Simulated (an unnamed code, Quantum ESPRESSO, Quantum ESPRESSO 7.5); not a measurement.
**Gate doping of 1T-PbF2, 1 layer**

Aim: where the induced charge goes and how the bands change when 1T-PbF2, 1 layer is doped by a gate.

Calculated with Quantum ESPRESSO 7.5; plane-wave DFT, LDA, GBRV ultrasoft pseudopotentials (geometry by the unnamed code with PAW datasets; geometry under PBE).

## Step 1: Set-up

The cell holds 3 atoms: 2 F and 1 Pb. Its edges and angles: a = 2.749 Å, b = 2.749 Å, c = 24.357 Å, α = 90.0°, β = 90.0°, γ = 120.0°. It derives from PbF2. Vacuum lies along c.

This sheet is a model structure: its symmetry is held, and its stability is not tested here.

## Step 2: Geometry from the unnamed code

A relaxation in the unnamed code fixes the structure of this slab for the runs on it.

input.yaml

```yaml
crystal:
  lattice:
    - [2.749142, 0.0, 0.0]
    - [-1.374571, 2.3808268106, 0.0]
    - [0.0, 0.0, 24.3573446259]
  atoms:
    - { symbol: F, position: [0.6666666667, 0.3333333333, 0.4516091622] }
    - { symbol: Pb, position: [0.0, 0.0, 0.5] }
    - { symbol: F, position: [0.3333333333, 0.6666666667, 0.5483908378] }
kpoints:
  mp_grid: { grid: [12, 12, 1] }
hamiltonian:
  xc: pbe
scf:
  occupations: { method: fermi_dirac, width: 0.05 }
  convergence: { dr2_threshold: 1.0e-08 }
efield:
  axis: 3
  dipole_correction: true
  ramp_position: 0.97
  ramp_width: 0.04
relax:
  f_tol: 0.01
  cell: { fix: [c, alpha, beta] }
output:
  write_potential: true
  write_density: true
  volumetric_format: npy
```

Launch:

```console
$ dft run input.yaml --threads 4 --pin off --max-ram 8192MiB --backend cpu --events-out ev --progress --plain --runs-dir out
```

Numbers of over 12 decimals in the logs are rounded to 6 here.

The program printed:

```text
Warning: relax.cell: scf.convergence.dr2_threshold = 1e-8 eV is looser than the 3e-10 eV advised for a relaxation that steers and ends on the stress (1e-10 eV for each atom of the cell: 3). What an SCF threshold leaves in a stress goes as its square root, and in the free energy as the threshold itself, and one threshold admits the most on a small cell: [figures from the program's tests cut] Set scf.convergence.dr2_threshold to 3e-10 eV or tighter. The threshold is an SCF's pass mark: one that does not reach it within its budget of iterations ends unconverged, or closes short of it on a stop that the run arms, and scf.convergence.dr2_threshold's page says what that costs each kind of run
Engine: dft, aarch64-unknown-linux-gnu
Pseudopotentials: kind: paw
Pseudopotential: F, paw, valence charge 7, recommended cutoff 420 eV (normal), F.paw
Pseudopotential: Pb, paw, valence charge 14, recommended cutoff 420 eV (normal), Pb.paw
Functional definition: PBE
  parameter kappa = 0.804
  parameter beta = 0.066725
  exchange = pbe_x(kappa = kappa, mu = beta*pi^2/3)
  correlation = pbe_c(beta = beta)
Crystal: 3 atoms, lattice volume = 159.424 Å³
Basis set: ecut = 420 eV, 3135 PW (Γ), exchange–correlation on 40×40×360 points (8 copies of the dense FFT grid, shifted against one another)
Bands: 18, of which v1, the nominal top of the filled ones, is band 14 counted from 1 (13 counted from 0)
Symmetry: 6 space group operations
k-points: 19 of 144 (time reversal used)
Non-local potential: F, projectors of the file, l = 0: 2, l = 1: 2, l = 2: 1
Non-local potential: Pb, projectors of the file, l = 0: 2, l = 1: 2, l = 2: 2, l = 3: 2
PAW form: soft (Blöchl's): semilocal exchange-correlation on the pseudo side does not see the compensation charge
PAW one-centre angular grid: F, 110 points (default); XC on 64 Gauss nodes
PAW one-centre angular grid: Pb, 590 points (default); XC on 64 Gauss nodes
Initial density: superposition of atomic densities (neutral atoms: chi_scale 0, normalization atom), corrected by the library's trained network
Initial wavefunctions: pseudopotential atomic-orbital guess
Functional: x = pbe(κ = 0.804, μ = 0.219515), c = pbe(β = 0.066725)
SCF iter   1: F=—  HF=-13512.198568 eV  |F-HF|=—  |Δ(HF+E_count)|=         —  Δρ=1.23e-2  dr2=1.41e-1  ethr=1.77e-3  p=0.000 e·Å  D=6.17e-7 V/Å  ΔV_dip=-0.00 eV  dr2_dipole=3.26e-8  V_vac-E_F(+/−)=2.93/2.93 eV  ⟨swp⟩=10.1  Hψ=2875  notcnv=0
efield: sawtooth ramp at fractional position 0.9700 (set: `efield.ramp_position`, or a place that a band, a saddle search or an elastic batch's reference lends), width 0.0400; the density the first Hamiltonian is built on has a dipole p = 0.000 e·Å; the dipole correction subtracts the counter field D = 6.17e-7 V/Å, which shifts the + side's vacuum level by -0.00 eV against the − side's; the planar-averaged density in the ramp window peaks in size at 4.5e-6 e/Å³
preconditioner: auto → LDOS  [metal: Δε(μ)=0.111 eV  Ē_g=20.315 eV  σ=0.050 eV  W_gap=0.47  n_scr=14 (ndim 8)  ℏωp=15.6 eV  f_vac=0.787  D(μ)=0.32/eV (n_scr^D=4)  β→1.0]
SCF iter   2: F=—  HF=-13512.196305 eV  |F-HF|=—  |Δ(HF+E_count)|=   2.26e-3  Δρ=1.00e-2  dr2=8.45e-2  ethr=5.04e-4  p=0.000 e·Å  D=8.65e-5 V/Å  ΔV_dip=-0.00 eV  dr2_dipole=1.21e-7  V_vac-E_F(+/−)=2.05/2.05 eV  ⟨swp⟩=4.2  Hψ=1065  notcnv=0
SCF iter   3: F=—  HF=-13512.168113 eV  |F-HF|=—  |Δ(HF+E_count)|=   2.82e-2  Δρ=6.66e-4  dr2=5.18e-4  ethr=3.02e-4  p=0.000 e·Å  D=1.57e-5 V/Å  ΔV_dip=-0.00 eV  dr2_dipole=1.70e-9  V_vac-E_F(+/−)=2.52/2.52 eV  ⟨swp⟩=4.1  Hψ=970  notcnv=0
SCF iter   4: F=—  HF=-13512.168070 eV  |F-HF|=—  |Δ(HF+E_count)|=   4.29e-5  Δρ=3.44e-4  dr2=1.10e-4  ethr=1.85e-6  p=0.000 e·Å  D=4.28e-6 V/Å  ΔV_dip=-0.00 eV  dr2_dipole=8.79e-11  V_vac-E_F(+/−)=2.47/2.48 eV  ⟨swp⟩=3.9  Hψ=947  notcnv=0
SCF iter   5: F=—  HF=-13512.168038 eV  |F-HF|=—  |Δ(HF+E_count)|=   3.14e-5  Δρ=7.87e-5  dr2=5.25e-6  ethr=3.94e-7  p=-0.000 e·Å  D=-5.13e-6 V/Å  ΔV_dip=0.00 eV  dr2_dipole=3.77e-10  V_vac-E_F(+/−)=2.47/2.47 eV  ⟨swp⟩=3.0  Hψ=769  notcnv=0
SCF iter   6: F=—  HF=-13512.168035 eV  |F-HF|=—  |Δ(HF+E_count)|=   3.14e-6  Δρ=4.02e-5  dr2=1.31e-6  ethr=1.87e-8  p=0.000 e·Å  D=1.17e-5 V/Å  ΔV_dip=-0.00 eV  dr2_dipole=1.39e-9  V_vac-E_F(+/−)=2.47/2.47 eV  ⟨swp⟩=3.4  Hψ=747  notcnv=0
SCF iter   7: F=—  HF=-13512.168035 eV  |F-HF|=—  |Δ(HF+E_count)|=   3.33e-7  Δρ=1.44e-5  dr2=1.73e-7  ethr=4.68e-9  p=-0.000 e·Å  D=-4.72e-6 V/Å  ΔV_dip=0.00 eV  dr2_dipole=3.19e-10  V_vac-E_F(+/−)=2.47/2.47 eV  ⟨swp⟩=2.5  Hψ=584  notcnv=0
SCF iter   8: F=-13512.168035 eV  HF=-13512.168035 eV  |F-HF|=4.67e-9  |Δ(HF+E_count)|=   2.72e-8  Δρ=2.51e-6  dr2=9.03e-9  ethr=3.57e-11  p=0.000 e·Å  D=7.25e-6 V/Å  ΔV_dip=-0.00 eV  dr2_dipole=4.33e-10  V_vac-E_F(+/−)=2.47/2.47 eV  ⟨swp⟩=11.1  Hψ=3353  notcnv=0
SCF 1 converged in 8 iterations: F = -13512.168035 eV  dr2 = 9.03e-9
  greatest PAW one-centre occupation: 0.994 electrons in one spin orbital (limit 2), on the Pb atom at site 1 (counted from 0), in its partial waves of l = 2
relax step   1: F+E_penalty+E_count = -13512.16803470 eV  Δ(F+E_penalty+E_count) = +0.000e0 eV  max|allowed force component| = 1.525e1 eV/Å  Δτ_max = 0.0000 Å  P = +40.559 GPa  Ω = 159.424 Å³  fix = [c, alpha, beta]  reactions: c +36.117 GPa  (8 SCF iters, accepted)
Crystal: 3 atoms, lattice volume = 167.076 Å³
Basis set: ecut = 420 eV, 3273 PW (Γ), exchange–correlation on 40×40×360 points (8 copies of the dense FFT grid, shifted against one another)
Initial density: handed on by an earlier stage of this run
Initial wavefunctions: those handed on with the density
iter 1 solved again at ethr=2.13e-3 eV; its pass at ethr=3.10e-3 eV (dr2=5.98e-1 eV) is discarded
SCF iter   1: F=—  HF=-13518.217317 eV  |F-HF|=—  |Δ(HF+E_count)|=         —  Δρ=1.76e-2  dr2=5.98e-1  ethr=2.13e-3  p=0.000 e·Å  D=8.56e-6 V/Å  ΔV_dip=-0.00 eV  dr2_dipole=5.03e-10  V_vac-E_F(+/−)=4.10/4.10 eV  ⟨swp⟩=1.0  Hψ=2918  notcnv=0
efield: sawtooth ramp at fractional position 0.9700 (set: `efield.ramp_position`, or a place that a band, a saddle search or an elastic batch's reference lends), width 0.0400; the density the first Hamiltonian is built on has a dipole p = 0.000 e·Å; the dipole correction subtracts the counter field D = 8.56e-6 V/Å, which shifts the + side's vacuum level by -0.00 eV against the − side's; the planar-averaged density in the ramp window peaks in size at 3.0e-6 e/Å³
[...]
relax step  22: F+E_penalty+E_count = -13524.29443151 eV  Δ(F+E_penalty+E_count) = +5.892e-4 eV  max|allowed force component| = 1.130e-4 eV/Å  Δτ_max = 0.0067 Å  P = +0.001 GPa  Ω = 334.933 Å³  energy of the carried Pulay correction = -2.879e-3 eV  fix = [c, alpha, beta]  reactions: c +0.002 GPa  (7 SCF iters, accepted)
iter 1 solved again at ethr=3.80e-8 eV; its pass at ethr=3.10e-3 eV (dr2=1.06e-5 eV) is discarded
SCF iter   1: F=—  HF=-13524.297172 eV  |F-HF|=—  |Δ(HF+E_count)|=         —  Δρ=7.56e-5  dr2=2.73e-6  ethr=3.80e-8  p=0.000 e·Å  D=3.35e-6 V/Å  ΔV_dip=-0.00 eV  dr2_dipole=6.55e-11  V_vac-E_F(+/−)=5.21/5.21 eV  ⟨swp⟩=4.3  Hψ=3226  notcnv=0
efield: sawtooth ramp at fractional position 0.9700 (set: `efield.ramp_position`, or a place that a band, a saddle search or an elastic batch's reference lends), width 0.0400; the density the first Hamiltonian is built on has a dipole p = 0.000 e·Å; the dipole correction subtracts the counter field D = 3.35e-6 V/Å, which shifts the + side's vacuum level by -0.00 eV against the − side's; the planar-averaged density in the ramp window peaks in size at 1.9e-7 e/Å³
preconditioner: auto → none  [insulator: Δε(μ)=3.463 eV  Ē_g=16.028 eV  σ=0.050 eV  W_gap=1.00  n_scr=12 (ndim 8)  ℏωp=10.7 eV  f_vac=0.808  D(μ)=0.00/eV (n_scr^D=0)  ε∞_Penn≈1.4]
SCF iter   2: F=—  HF=-13524.297363 eV  |F-HF|=—  |Δ(HF+E_count)|=   1.91e-4  Δρ=3.39e-5  dr2=1.33e-6  ethr=9.73e-9  p=-0.000 e·Å  D=-8.54e-7 V/Å  ΔV_dip=0.00 eV  dr2_dipole=1.24e-10  V_vac-E_F(+/−)=5.21/5.21 eV  ⟨swp⟩=2.0  Hψ=608  notcnv=0
SCF iter   3: F=—  HF=-13524.297423 eV  |F-HF|=—  |Δ(HF+E_count)|=   5.98e-5  Δρ=2.10e-5  dr2=3.64e-7  ethr=4.74e-9  p=0.000 e·Å  D=4.83e-6 V/Å  ΔV_dip=-0.00 eV  dr2_dipole=2.31e-10  V_vac-E_F(+/−)=5.21/5.21 eV  ⟨swp⟩=2.0  Hψ=464  notcnv=0
iter 4 met the thresholds in force, and the SCF goes on: an eigenvalue changes by 12.37 meV, over its tolerance of 3.16 meV (output.eigenvalues, Limitations)
SCF iter   4: F=-13524.297458 eV  HF=-13524.297457 eV  |F-HF|=1.16e-6  |Δ(HF+E_count)|=   3.40e-5  Δρ=2.09e-6  dr2=7.08e-9  ethr=3.57e-11  p=-0.000 e·Å  D=-1.86e-6 V/Å  ΔV_dip=0.00 eV  dr2_dipole=2.48e-10  V_vac-E_F(+/−)=5.21/5.21 eV  ⟨swp⟩=11.5  Hψ=2963  notcnv=0
SCF iter   5: F=-13524.297458 eV  HF=-13524.297458 eV  |F-HF|=3.05e-7  |Δ(HF+E_count)|=   8.55e-7  Δρ=1.72e-6  dr2=1.12e-8  ethr=2.53e-11  p=0.000 e·Å  D=7.02e-6 V/Å  ΔV_dip=-0.00 eV  dr2_dipole=6.47e-10  V_vac-E_F(+/−)=5.21/5.21 eV  ⟨swp⟩=2.1  Hψ=572  notcnv=0
iter 6 met the thresholds in force, and the SCF goes on: an eigenvalue changes by 8.98 meV, over its tolerance of 3.16 meV (output.eigenvalues, Limitations)
SCF iter   6: F=-13524.297458 eV  HF=-13524.297458 eV  |F-HF|=9.35e-8  |Δ(HF+E_count)|=   2.20e-7  Δρ=5.32e-7  dr2=9.46e-10  ethr=2.53e-11  p=0.000 e·Å  D=3.10e-6 V/Å  ΔV_dip=-0.00 eV  dr2_dipole=5.29e-11  V_vac-E_F(+/−)=5.21/5.21 eV  ⟨swp⟩=8.3  Hψ=2382  notcnv=0
Mixer restart at iter 6: flushing history
SCF iter   7: F=-13524.297458 eV  HF=-13524.297458 eV  |F-HF|=1.28e-8  |Δ(HF+E_count)|=   9.69e-8  Δρ=1.67e-6  dr2=1.27e-8  ethr=3.38e-12  p=-0.000 e·Å  D=-4.46e-6 V/Å  ΔV_dip=0.00 eV  dr2_dipole=7.75e-10  V_vac-E_F(+/−)=5.21/5.21 eV  ⟨swp⟩=2.3  Hψ=618  notcnv=0  κ⁻¹=1.0e0(r=1)
SCF iter   8: F=-13524.297458 eV  HF=-13524.297458 eV  |F-HF|=1.82e-11  |Δ(HF+E_count)|=   2.65e-9  Δρ=4.04e-8  dr2=4.45e-12  ethr=3.38e-12  p=0.000 e·Å  D=1.62e-6 V/Å  ΔV_dip=-0.00 eV  dr2_dipole=1.63e-13  V_vac-E_F(+/−)=5.21/5.21 eV  ⟨swp⟩=6.2  Hψ=2168  notcnv=0
SCF 23 converged in 8 iterations: F = -13524.297458 eV  dr2 = 4.45e-12
relax step  23: F+E_penalty+E_count = -13524.29745831 eV  Δ(F+E_penalty+E_count) = -3.027e-3 eV  max|allowed force component| = 3.365e-4 eV/Å  Δτ_max = 0.0000 Å  P = +0.006 GPa  Ω = 334.933 Å³  fix = [c, alpha, beta]  reactions: c -0.000 GPa  stress off target by 8.66e-3 GPa on what of the cell is left free  SCF on the basis re-selected at this cell (its energy is not comparable with the rows above)  (8 SCF iters)
basis re-selected at this cell: Δ(F+E_penalty+E_count) = -3.027e-3 eV, ΔP = +0.005 GPa vs the last step (what re-selecting the basis moved, of the pressure what is left beyond the Pulay correction that the steps carried, after the strain that the cell walked since its last selection, with what the two solves' SCF thresholds leave and, on support functions, any second-order correction that the steps lacked; it is no m [...]
WARN: The output density's exchange-correlation potential varies sharply where the density is thin. Do not read a vacuum level from v_tot or v_xc, or from such a field of the output density. On a cell that repeats whose density bears no net charge and no dipole along the vacuum's axis use v_es (v_loc + v_h of the components); under efield.dipole_correction with no amplitude use v_es + v_field, which holds any externa [...]
SCF converged after 8 iterations
an eigenvalue changed by more than its tolerance at an iteration that met the thresholds in force, so the SCF went on 2 times, its first undamped step at iteration 6: the last check found none over its tolerance
Free energy (F): -13524.297458 eV
Harris-Foulkes:  -13524.297458 eV  (|F-HF|=1.82e-11)
Internal energy: -13524.297458 eV  (E = F + TS)
E sigma→0 (E₀):  -13524.297458 eV
Fermi energy:    -3.312263 eV
Dipole field:    D = 0.000001 V/Å  (p = 0.000002 e·Å, saw-weighted, corrected)
Work function:   Φ+ = 5.2147 eV   Φ− = 5.2147 eV
Levels:          The Fermi level and band energies are counted from a zero that moves with the ramp; work functions are not
--- Per-component energies (eV) ---
  E_band       = -409.450473
  E_kinetic    = 697.021739
  E_local      = -18507.096827  (includes V_loc(G=0)·N_el)
  E_nonlocal   = 496.968962
  E_hartree    = 8849.929114
  E_xc         = -380.953993
  E_vxc        = -337.198125  (∫ρ·V_xc dr)
  E_paw        = -10801.970675  (= ΣΔE_a)
  E_vpaw       = -459.008476  (= ΣTr[D̂ρ^β])
  E_aug_tail   = 0.004112  (compensation charges beyond the density's cutoff)
  E_efield     = 0.000000  (sawtooth field / dipole correction)
  E_vefield    = -0.000008  (∫n·V_field dr)
  E_ewald      = 6121.800110
  E_smearing   = -0.000000  (= −TS)
  E_closure    = 0.000000  (closes the sum)
  Σ components = -13524.297458   (vs F -13524.297458, Δ=0.00e0)
--- Forces (eV/Å), atoms counted from 1 ---
  atom   1  F     -0.00000000    -0.00000000    -0.00031846
  atom   2  Pb     0.00000000    -0.00000000    -0.00001796
  atom   3  F      0.00000000     0.00000000     0.00033649
  max |Σ_I F_I| component: 7.72e-8 eV/Å
--- Stress (GPa, compression-positive) ---
        0.008661      -0.000000      -0.000000
       -0.000000       0.008661       0.000000
       -0.000000       0.000000      -0.000096
  P = ⅓ Tr σ = 0.0057 GPa (0.057 kbar)
--- Band table (eV; the first three rows and the last of 19) ---
  k-point 0: bands = [... 10 lower, -7.2449, -7.2449, -6.9048, -6.4639, -1.6229, 1.4847, 1.9091, 2.0396]
  k-point 1: bands = [... 10 lower, -7.2204, -7.1762, -6.8726, -6.3769, -1.5237, 1.4663, 1.9950, 2.0568]
  k-point 2: bands = [... 10 lower, -7.1811, -7.0900, -6.8267, -6.1416, -1.2547, 1.1697, 2.0923, 2.2507]
  k-point 18: bands = [... 10 lower, -7.5722, -6.7757, -6.7757, -5.0853, 0.3666, 1.0550, 1.0550, 4.8609]
--- Relaxed structure (19 steps of the walk, 19 accepted, 4 SCFs on fresh bases) ---
  F+E_penalty+E_count = -13524.29745831 eV   max|allowed force component| = 3.365e-4 eV/Å   (the final SCF, on the basis selected at the relaxed cell)
  cell:  # Å, volume = 334.9330 Å³
    - [3.984728, 0, 0]
    - [-1.992364, 3.450876, 0]
    - [0, 0, 24.3573446259]
  atoms:
    - { symbol: F, position: [0.666667, 0.333333, 0.459105] }
    - { symbol: Pb, position: [0, 0, 0.500000] }
    - { symbol: F, position: [0.333333, 0.666667, 0.540895] }
```

Wall time 41 s (4 threads of Arm Neoverse V2, shared host); peak memory 0.59 GiB.

Step by step (22 of 23):

```csv
step,energy less that of the first step (eV),largest force component (eV/Å),pressure (GPa),volume (Å³)
1,0.0000,15.2458,40.56,159.42
2,-5.8078,7.1723,21.91,167.08
3,-8.5718,2.9069,10.71,183.32
4,-9.6859,1.1196,4.98,200.34
5,-10.1287,0.2756,1.09,218.55
6,-10.1662,0.0291,-0.52,227.27
7,-10.1674,0.0201,-0.40,226.28
8,-10.1675,0.0074,-0.41,226.22
9*,-10.8511,0.0347,2.94,226.22
10,-11.2812,0.0091,2.12,245.61
11,-11.5618,0.1300,1.02,265.42
13,-11.6880,0.0288,-0.13,292.86
14,-11.6893,0.0023,-0.13,292.07
15*,-11.9538,0.0139,0.92,292.07
16,-12.0570,0.2287,0.08,314.05
17,-12.0769,0.0620,-0.13,330.76
18,-12.0802,0.0116,-0.01,329.08
19,-12.0801,0.0007,0.00,329.14
20*,-12.1262,0.0022,0.12,329.14
21,-12.1270,0.0004,0.03,333.40
22,-12.1264,0.0001,0.00,334.93
23*,-12.1294,0.0003,0.01,334.93
```

Relaxation steps marked * repeat the geometry before them on a plane-wave basis chosen anew for their cell, so energy and pressure can jump there. Other such steps can lie between the rows shown.

```csv
cell as run,before,after,change
a (Å),2.749,3.985,+44.9 %
b (Å),2.749,3.985,+44.9 %
```

The atoms that moved most (Å, along periodic axes as changes of fractional coordinates times the final cell, across vacuum about the mean position):

```csv
atom,dx,dy,dz,length
F3,0.000,0.000,-0.183,0.183
F1,0.000,0.000,0.183,0.183
```

The relaxed structure:

```xyz
3
Lattice="3.9847 0.0000 0.0000 -1.9924 3.4509 0.0000 0.0000 0.0000 24.3573" Properties=species:S:1:pos:R:3
F     1.9924    1.1503   11.1826
Pb    0.0000    0.0000   12.1787
F     0.0000    2.3006   13.1748
```

Numbers from this step:

| Quantity | Value |
| --- | --- |
| free energy | -13524.2975 eV |
| Fermi energy | -3.312 eV |
| gap by band count | 3.462 eV |
| symmetry operations | 6 |
| dipole along the normal | 2.23e-6 e·Å |
| vacuum level at the upper face over a Fermi level inside the gap | 5.215 eV |
| vacuum level at the lower face over a Fermi level inside the gap | 5.215 eV |

(Part 1 of 8 ends here.)

[Logs are printed without paths, hosts, clocks, repeated set-up lines and the standing remarks that a program may print on its own settings, such as how far it seeks lower states.]

[Hosts, paths, dates, database ids (printed as entryN), source tags and the programs' standing remarks are cut or masked in the printed files.]

[Maps of the electrostatic potential energy from the unnamed code leave out the sawtooth potential of an applied field or a dipole correction, so their vacuum need not be flat; planar profiles and work functions include it.]
